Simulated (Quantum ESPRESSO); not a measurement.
# KZnCl3 (invented, perovskite type): band edges, effective masses and transport, part 5 of 6

Wanted: the gap, valleys, effective masses and constant-relaxation-time transport of KZnCl3 (invented, perovskite type).

Quantum ESPRESSO 7.5; DFT PBEsol, scalar-relativistic, plane waves, GBRV ultrasoft pseudopotentials.

So far, gap on the ground-state mesh (eV): step 2 (a first look on a coarse mesh) 1.08; step 3 (relaxation) 1.55. The relaxed cell has a = 4.863 Å (conventional setting).

## 6. Bands along a path

The levels are followed along a path through the zone.

A path through the symmetry points, for the eye.

bands.in reads:

```
 &control
  verbosity = 'high'
    calculation='bands',
    prefix='x',
    outdir='./tmp',
    pseudo_dir='./pseudo',
 /
 &system
  nbnd = 36
    ibrav=0,
    nat=5,
    ntyp=3,
    ecutwfc=45.0,
    ecutrho=270.0,
    occupations='fixed',
 /
 &electrons
  diago_full_acc = .true.
  diago_thr_init = 1.0d-9
    conv_thr=1.0d-12,
    mixing_beta=0.7,
    electron_maxstep=100,
 /
ATOMIC_SPECIES
 K      39.0983  K.upf
 Zn     65.3800  Zn.upf
 Cl     35.4500  Cl.upf
CELL_PARAMETERS angstrom
     4.863044324    0.000000000    0.000000000
     0.000000000    4.863044324    0.000000000
     0.000000000    0.000000000    4.863044324
ATOMIC_POSITIONS crystal
 K      0.000000000   0.000000000   0.000000000
 Zn     0.500000000   0.500000000   0.500000000
 Cl     0.500000000   0.500000000   0.000000000
 Cl     0.500000000   0.000000000   0.500000000
 Cl     0.000000000   0.500000000   0.500000000
K_POINTS crystal
 50
   0.000000000  0.000000000  0.000000000 1
   0.000000000  0.062500000  0.000000000 1
   0.000000000  0.125000000  0.000000000 1
   0.000000000  0.187500000  0.000000000 1
   0.000000000  0.250000000  0.000000000 1
   0.000000000  0.312500000  0.000000000 1
   0.000000000  0.375000000  0.000000000 1
   0.000000000  0.437500000  0.000000000 1
      [... 42 more points cut here ...]
```

Launch:

```sh
OMP_NUM_THREADS=1 mpirun -n 4 pw.x -nk 4 -in bands.in > bands.out
```

Output:

```text
[banner, memory and clock lines left out]
Program PWSCF v.7.5

     Atomic positions and unit cell read from directory:
     ./tmp/x.save/

     Message from routine setup:
     using ibrav=0 with symmetry is DISCOURAGED, use correct ibrav instead

     G-vector sticks info

     bravais-lattice index     =            0
     lattice parameter (alat)  =       9.1898  a.u.
     unit-cell volume          =     776.1064 (a.u.)^3
     number of atoms/cell      =            5
     number of atomic types    =            3
     number of electrons       =        50.00
     number of Kohn-Sham states=           36
     kinetic-energy cutoff     =      45.0000  Ry
     charge density cutoff     =     270.0000  Ry
     Exchange-correlation= SLA  PW   PSX  PSC
                           (   1   4  10   8   0   0   0)

     celldm(1)=   9.189822  celldm(2)=   0.000000  celldm(3)=   0.000000
     celldm(4)=   0.000000  celldm(5)=   0.000000  celldm(6)=   0.000000

     crystal axes: (cart. coord. in units of alat)
               a(1) = (   1.000000   0.000000   0.000000 )
               a(2) = (   0.000000   1.000000   0.000000 )
               a(3) = (   0.000000   0.000000   1.000000 )

     reciprocal axes: (cart. coord. in units 2 pi/alat)
               b(1) = (  1.000000  0.000000  0.000000 )
               b(2) = (  0.000000  1.000000  0.000000 )
               b(3) = (  0.000000  0.000000  1.000000 )

     PseudoPot. # 1 for K  read from file:
     ./pseudo/K.upf
     Pseudo is Ultrasoft + core correction, Zval =  9.0
     Using radial grid of  841 points,  6 beta functions with:
                l(1) =   0
                l(2) =   0
                l(3) =   1
                l(4) =   1
                l(5) =   2
                l(6) =   2
     Q(r) pseudized with  6 coefficients,  rinner =    1.500   1.500   1.500
                                                       1.500   1.500

     PseudoPot. # 2 for Zn read from file:
     ./pseudo/Zn.upf
     Pseudo is Ultrasoft, Zval = 20.0
     Using radial grid of  943 points,  6 beta functions with:
                l(1) =   0
                l(2) =   0
                l(3) =   1
                l(4) =   1
                l(5) =   2
                l(6) =   2
     Q(r) pseudized with  8 coefficients,  rinner =    1.100   1.100   1.100
                                                       1.100   1.100

     PseudoPot. # 3 for Cl read from file:
     ./pseudo/Cl.upf
     Pseudo is Ultrasoft + core correction, Zval =  7.0
     Using radial grid of  909 points,  6 beta functions with:
                l(1) =   0
                l(2) =   0
                l(3) =   1
                l(4) =   1
                l(5) =   2
                l(6) =   2
     Q(r) pseudized with  8 coefficients,  rinner =    1.300   1.300   1.300
                                                       1.300   1.300

     atomic species   valence    mass     pseudopotential
     K                 9.00    39.09830     K ( 1.00)
     Zn               20.00    65.38000     Zn( 1.00)
     Cl                7.00    35.45000     Cl( 1.00)

     48 Sym. Ops., with inversion, found

   Cartesian axes

     site n.     atom                  positions (alat units)
         1        K      tau(   1) = (   0.0000000   0.0000000   0.0000000  )
         2        Zn     tau(   2) = (   0.5000000   0.5000000   0.5000000  )
         3        Cl     tau(   3) = (   0.5000000   0.5000000   0.0000000  )
         4        Cl     tau(   4) = (   0.5000000   0.0000000   0.5000000  )
         5        Cl     tau(   5) = (   0.0000000   0.5000000   0.5000000  )

   Crystallographic axes

     site n.     atom                  positions (cryst. coord.)
         1        K      tau(   1) = (  0.0000000  0.0000000  0.0000000  )
         2        Zn     tau(   2) = (  0.5000000  0.5000000  0.5000000  )
         3        Cl     tau(   3) = (  0.5000000  0.5000000  0.0000000  )
         4        Cl     tau(   4) = (  0.5000000  0.0000000  0.5000000  )
         5        Cl     tau(   5) = (  0.0000000  0.5000000  0.5000000  )

     number of k points=    50
                       cart. coord. in units 2pi/alat
        k(    1) = (   0.0000000   0.0000000   0.0000000), wk =   0.0400000
        k(    2) = (   0.0000000   0.0625000   0.0000000), wk =   0.0400000
        k(    3) = (   0.0000000   0.1250000   0.0000000), wk =   0.0400000
        k(    4) = (   0.0000000   0.1875000   0.0000000), wk =   0.0400000
        k(    5) = (   0.0000000   0.2500000   0.0000000), wk =   0.0400000
        k(    6) = (   0.0000000   0.3125000   0.0000000), wk =   0.0400000
        [...]

                       cryst. coord.
        k(    1) = (   0.0000000   0.0000000   0.0000000), wk =   0.0400000
        k(    2) = (   0.0000000   0.0625000   0.0000000), wk =   0.0400000
        k(    3) = (   0.0000000   0.1250000   0.0000000), wk =   0.0400000
        k(    4) = (   0.0000000   0.1875000   0.0000000), wk =   0.0400000
        k(    5) = (   0.0000000   0.2500000   0.0000000), wk =   0.0400000
        k(    6) = (   0.0000000   0.3125000   0.0000000), wk =   0.0400000
        [...]

     Dense  grid:    57873 G-vectors     FFT dimensions: (  50,  50,  50)

     Smooth grid:    31559 G-vectors     FFT dimensions: (  40,  40,  40)

     Dynamical RAM for                 wfc:       2.17 MB

     Dynamical RAM for     wfc (w. buffer):       2.17 MB

     Dynamical RAM for           str. fact:       2.65 MB

     Dynamical RAM for           local pot:       0.00 MB

     Dynamical RAM for          nlocal pot:       5.43 MB

     Dynamical RAM for                qrad:       3.96 MB

     Dynamical RAM for          rho,v,vnew:       5.51 MB

     Dynamical RAM for           G-vectors:       3.55 MB

     Dynamical RAM for          h,s,v(r/c):       0.24 MB

     Dynamical RAM for          <psi|beta>:       0.05 MB

     Dynamical RAM for                 psi:       4.35 MB

     Dynamical RAM for                hpsi:       4.35 MB

     Dynamical RAM for                spsi:       4.35 MB

     Dynamical RAM for      wfcinit/wfcrot:       4.38 MB

     Dynamical RAM for           addusdens:      42.39 MB

     The potential is recalculated from file :
     ./tmp/x.save/charge-density

     negative rho (up, down):  4.429E-02 0.000E+00
     Starting wfcs are   33 randomized atomic wfcs +    3 random wfcs

     Band Structure Calculation
     Davidson diagonalization with overlap

     Computing kpt #:     1  of    13 on this pool

     Computing kpt #:     2  of    13 on this pool

     Computing kpt #:     3  of    13 on this pool

     Computing kpt #:     4  of    13 on this pool

     Computing kpt #:     5  of    13 on this pool

     Computing kpt #:     6  of    13 on this pool

     Computing kpt #:     7  of    13 on this pool

     Computing kpt #:     8  of    13 on this pool

     Computing kpt #:     9  of    13 on this pool

     Computing kpt #:    10  of    13 on this pool

     Computing kpt #:    11  of    13 on this pool

     Computing kpt #:    12  of    13 on this pool

     Computing kpt #:    13  of    13 on this pool

     ethr =  1.00E-09,  avg # of iterations = 60.4

     End of band structure calculation

          k = 0.0000 0.0000 0.0000 (  3911 PWs)   bands (ev):

  -120.2035 -74.5495 -74.5495 -74.5495 -24.0864 -10.5321  -9.4364  -9.4364
    -7.6373  -7.6373  -7.6373  -1.5366  -1.5366  -1.5366  -1.3502  -1.3502
     0.0761   0.0761   0.0761   2.7291   2.7291   2.7291   3.0545   3.0545
     3.0545   5.1371   9.0117  10.4661  10.4661  11.3771  11.3771  11.3771
    14.8136  14.8136  14.8136  16.6227

          k = 0.0000 0.0625 0.0000 (  3911 PWs)   bands (ev):

  -120.2035 -74.5495 -74.5495 -74.5495 -24.0863 -10.5242  -9.4454  -9.4360
    -7.6370  -7.6370  -7.6346  -1.5391  -1.5391  -1.5365  -1.3977  -1.3502
     0.0849   0.0849   0.1180   2.7173   2.7220   2.7220   2.9874   3.0454
     3.0454   5.2442   9.0677  10.4972  10.5153  11.3966  11.4203  11.4203
    14.7506  14.8271  14.8271  16.4257

          k = 0.0000 0.1250 0.0000 (  3927 PWs)   bands (ev):

  -120.2035 -74.5496 -74.5495 -74.5495 -24.0862 -10.5010  -9.4714  -9.4347
    -7.6362  -7.6362  -7.6268  -1.5463  -1.5463  -1.5364  -1.5199  -1.3501
     0.1103   0.1103   0.2260   2.6842   2.7004   2.7004   2.8160   3.0204
     3.0204   5.5354   9.2306  10.5880  10.6585  11.4551  11.5481  11.5481
    14.5740  14.8667  14.8667  15.9485

          k = 0.0000 0.1875 0.0000 (  3927 PWs)   bands (ev):

  -120.2035 -74.5496 -74.5495 -74.5495 -24.0860 -10.4642  -9.5122  -9.4329
    -7.6350  -7.6350  -7.6157  -1.6776  -1.5566  -1.5566  -1.5363  -1.3500
     0.1489   0.1489   0.3676   2.5931   2.6357   2.6650   2.6650   2.9859
     2.9859   5.9567   9.4854  10.7303  10.8823  11.5517  11.7548  11.7548
    14.3145  14.9295  14.9295  15.2784

     [... levels at further points cut ...]
          k = 0.5000 0.5000 0.0000 (  3932 PWs)   bands (ev):

  -120.2035 -74.5496 -74.5496 -74.5496 -24.0842  -9.8379  -9.7531  -9.7531
    -7.6228  -7.6054  -7.6054  -2.2407  -2.1512  -1.7024  -1.5999  -1.5999
    -0.3683   0.6919   1.2506   2.1947   2.1947   2.4017   2.4017   3.5598
     3.5631  10.2145  10.9914  10.9914  12.1139  12.6238  12.9866  13.0169
    13.0169  13.1061  13.3780  13.5325

     XML data file, pseudopotentials, collected wavefunctions
```

Wall time 26 s (4 MPI ranks of Intel Xeon Platinum 8488C (Sapphire Rapids), shared host); peak memory 0.11 GiB.

The electronic bands at the labelled points (eV, zero at the Fermi or highest occupied level of the dense run; v1 is the highest filled band, c1 the lowest empty one):

| point | v4 | v3 | v2 | v1 | c1 | c2 | c3 |
| --- | --- | --- | --- | --- | --- | --- | --- |
| Γ | -0.86 | -0.53 | -0.53 | -0.53 | 1.55 | 5.42 | 6.88 |
| halfway | -0.97 | -0.97 | -0.64 | -0.64 | 2.88 | 6.22 | 7.32 |
| X | -1.12 | -1.12 | -0.71 | -0.71 | 4.62 | 7.39 | 7.59 |
| halfway | -1.15 | -0.93 | -0.51 | -0.40 | 5.15 | 7.78 | 8.13 |
| M | -1.19 | -1.19 | -0.03 | -0.02 | 6.63 | 7.41 | 7.41 |
| halfway | -1.03 | -0.81 | -0.75 | -0.32 | 3.65 | 6.85 | 7.86 |
| Γ | -0.86 | -0.53 | -0.53 | -0.53 | 1.55 | 5.42 | 6.88 |
| halfway | -1.44 | -0.46 | -0.33 | -0.33 | 4.16 | 7.09 | 8.06 |
| R | -0.01 | 0.00 | 0.00 | 0.00 | 6.25 | 6.25 | 6.25 |
| halfway | -0.64 | -0.55 | -0.37 | -0.32 | 5.45 | 7.33 | 7.58 |
| X | -1.12 | -1.12 | -0.71 | -0.71 | 4.62 | 7.39 | 7.59 |
| jump to R | -0.01 | 0.00 | 0.00 | 0.00 | 6.25 | 6.25 | 6.25 |
| halfway | -0.44 | -0.44 | -0.02 | -0.01 | 6.62 | 6.81 | 6.81 |
| M | -1.19 | -1.19 | -0.03 | -0.02 | 6.63 | 7.41 | 7.41 |

The path shows an indirect gap of 1.55 eV (valence top at R, conduction bottom at Γ). The least direct gap is 2.08 eV.

(Continued in part 6 of 6.)

[Launcher and loader lines and one remark on files are left out of these logs.]

[Logs are printed without paths, hosts, clocks, repeated set-up lines and the standing remarks that a program may print on its own settings, such as how far it seeks lower states.]

[Hosts, paths, dates, database ids (printed as entryN), source tags and the programs' standing remarks are cut or masked in the printed files.]
